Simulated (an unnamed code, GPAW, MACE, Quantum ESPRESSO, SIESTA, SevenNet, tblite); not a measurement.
# Running random packing of 32SiO2-39SiC-29C (mol %) (83 atoms) with GPAW, part 2 of 2

Aim: run random packing of 32SiO2-39SiC-29C (mol %) (83 atoms) in GPAW and see how near its forces come to a plane-wave reference.

Program: GPAW 26.7.0; the method stands at each step. Banners, paths, timers and routine set-up lines are dropped from the logs unmarked, and long logs keep their key lines alone; longer cuts are marked.

So far. Step 3 (PBE, LCAO szp(dzp), h 0.18 Å): Against the first run (17 %), the force difference from the reference is 37 %, with 747 basis functions against 1079: the smaller basis costs accuracy. Step 4 (revPBE, LCAO dzp, h 0.18 Å): Against the first run (17 %), the force difference from the reference is 19 %; the model has changed, so this is no error of the program alone.

### 5. PBE, grid h 0.18 Å

Method: Kohn-Sham DFT, PBE, PAW, finite differences on a real-space grid.

Input file run.py:

```python
import numpy as np
from ase.io import read
from gpaw import GPAW, FermiDirac
from ase.parallel import parprint as print

atoms = read("structure.xyz")
atoms.calc = GPAW(
    mode="fd",
    h=0.18,
    xc="PBE",
    kpts={"size": (1, 1, 1), "gamma": True},
    occupations=FermiDirac(0.05),
    maxiter=200,
    symmetry={"point_group": False},
    nbands=230,
    txt="gpaw.txt",
)
energy = atoms.get_potential_energy(force_consistent=True)
forces = atoms.get_forces()
print(f"energy {energy:.6f} eV")
print("forces (eV/A)")
for i, (a, f) in enumerate(zip(atoms, forces)):
    print(f"{i:4d} {a.symbol:2s} {f[0]:10.5f} {f[1]:10.5f} {f[2]:10.5f}")
print(f"Fermi level {atoms.calc.get_fermi_level():.4f} eV")
for k in range(len(atoms.calc.get_ibz_k_points())):
    for s in range(atoms.calc.get_number_of_spins()):
        e = atoms.calc.get_eigenvalues(kpt=k, spin=s)
        n = np.searchsorted(e, atoms.calc.get_fermi_level())
        print(f"k {k} spin {s} levels about the Fermi level:", np.round(e[max(n - 6, 0):n], 4).tolist(), "|", np.round(e[n:n + 6], 4).tolist())
```

Input file structure.xyz:

```xyz
83
Lattice="9.66570 0.00000 0.00000 0.00000 9.66570 0.00000 0.00000 0.00000 9.66570" Properties=species:S:1:pos:R:3 pbc="T T T"
[... 83 atom lines left out: the same atoms as in the first run ...]
```

The run is started by

```sh
$ OMP_NUM_THREADS=1 mpirun -np 2 gpaw python run.py > output.txt
```

Output:

```text
energy -427.342399 eV
forces (eV/A)
   0 Si   -0.55442   -0.31378   -0.47041
   1 Si    1.27116   -2.36292    0.78670
   2 Si    0.64809   -1.97322    0.50051
   3 Si   -0.80135   -1.02833   -0.88652
   4 Si    0.26913   -0.13612   -0.38464
   5 Si   -1.68541   -0.31656   -0.17535
   6 Si   -0.48436   -0.02937    1.31747
   7 Si   -0.62868    1.82863   -0.37375
   8 Si   -1.62962   -0.91925    0.73620
   9 Si   -0.31532   -0.01315    3.90604
  10 Si   -0.40350    1.12121   -2.93965
  11 Si   -0.18734   -0.79506    0.32607
[...]
78 C    -1.07259    3.09125   -0.34429
  79 C     0.22087    3.03947    1.80918
  80 C     0.56003    3.48956    0.95244
  81 C    -0.30211    0.04928    0.89696
  82 C     0.13432    0.13691    0.44791
Fermi level 7.4763 eV
k 0 spin 0 levels about the Fermi level: [7.1303, 7.2224, 7.2478, 7.2834, 7.4023, 7.4525] | [7.5066, 7.5601, 7.6258, 7.6586, 7.6902, 7.7146]
```

gpaw.txt:

```text
Input parameters:
  mode=FD(),
  h=0.18,
  kpts=MonkhorstPack(size=(1, 1, 1), gamma=True),
  maxiter=200,
  nbands=230,
  occupations=Occupations(name='fermi-dirac', width=0.05, fixmagmom=False),
  symmetry=Symmetry(point_group=False),
  xc=XC(name='PBE')
[... lines left out ...]
  Converge bands: occupied
[... lines left out ...]
  Fermi-Dirac:
[... lines left out ...]
convergence criteria:
- Maximum [total energy] change in last 3 cyles: 0.0005 eV / valence electron
[... lines left out ...]
Converged in 34 steps
[... lines left out ...]
  Free energy:    -427.342399
[... lines left out ...]
dipole moment: (10.775720, -60.352494, 52.589441)  # |e|*Ang
Fermi level: 7.476
Eigenvalues  # (at kpt = [0.000, 0.000, 0.000])
| band index |      eig [eV] | occ [0-2] |
|------------|---------------|-----------|
|          0 |       -18.193 |     2.000 |
|        ... |               |           |
|        184 |         7.071 |     1.999 |
|        185 |         7.078 |     1.999 |
[...]
|        199 |         7.855 |     0.001 |
|        ... |               |           |
|        229 |         9.808 |     0.000 |
Gap: 0.054 eV
Transition (v -> c):
  (s=0, k=0, n=191, [0.00, 0.00, 0.00]) -> (s=0, k=0, n=192, [0.00, 0.00, 0.00])
No difference between direct/indirect transitions
```

Compared with the plane-wave run:

```
r.m.s. force component                  : 1.524 eV/Å
r.m.s. difference of force components   : 64.94 meV/Å
longest difference of force vectors     : 248.9 meV/Å
force difference over r.m.s. force      : 4.317 %
slope of forces against the reference's : 1.012
correlation of force components         : 0.9992
```

Against the first run (17 %), the force difference from the reference is 4.3 % (34 SCF steps against 21).

### 6. The ladder

Differences are against the plane-wave reference, forces as r.m.s. over components; share is that over the reference's r.m.s. force, slope the least-squares factor from reference forces to these. Total energies of different programs have different zeros and aren't compared.

```csv
run,"Δ force, r.m.s. (meV/Å)",share (%),slope,cores
reference,-,-,-,4
"GPAW PBE, LCAO dzp, h 0.18 Å",261,17.4,1.020,1
"GPAW PBE, LCAO szp(dzp), h 0.18 Å (coarse)",561,37.3,0.944,1
"GPAW revPBE, LCAO dzp, h 0.18 Å",291,19.3,1.025,1
"GPAW PBE, grid h 0.18 Å",64.9,4.32,1.012,2
```

Rows marked coarse were listed beforehand as settings not expected to be converged; some can still land near the reference.

### 7. Results

| Quantity | Value |
| --- | --- |
| nearest in forces | GPAW PBE, grid h 0.18 Å, 4.3 % |

In words: PBE on plane waves or a grid with other potentials, cutoffs or grids, coarse settings apart, differs from the reference by 4.3 % (GPAW PBE, grid h 0.18 Å) of the r.m.s. force; this holds the reference's own error, so differences of a few per cent don't tell which side is nearer the exact PBE result. The PBE run in local orbitals, coarse settings apart, differs by 17 % (GPAW PBE, LCAO dzp, h 0.18 Å); basis, grid and potentials can all enter. Rows with another functional or a dispersion term differ by 19 % (GPAW revPBE, LCAO dzp, h 0.18 Å), which mixes the change of model with differences of basis and potentials. Runs with settings chosen to be coarse differ by 37 % (GPAW PBE, LCAO szp(dzp), h 0.18 Å), their programs' other errors included. The reference's pressure of 6.5 GPa belongs to a cell and atoms that aren't relaxed at this level. The electronic-structure runs sample only Γ, in a cell whose shortest periodic width is 10 Å, which is coarse for a cell with partly filled levels.

[Also dropped from logs without a mark: logging warnings of Python, and SIESTA's first energy breakdown and zero terms.]

[Logs are printed without paths, hosts, clocks, repeated set-up lines and the standing remarks that a program may print on its own settings, such as how far it seeks lower states.]

[Hosts, paths, dates, database ids (printed as entryN), source tags and the programs' standing remarks are cut or masked in the printed files.]

[This study's Quantum ESPRESSO runs used version 7.5.]
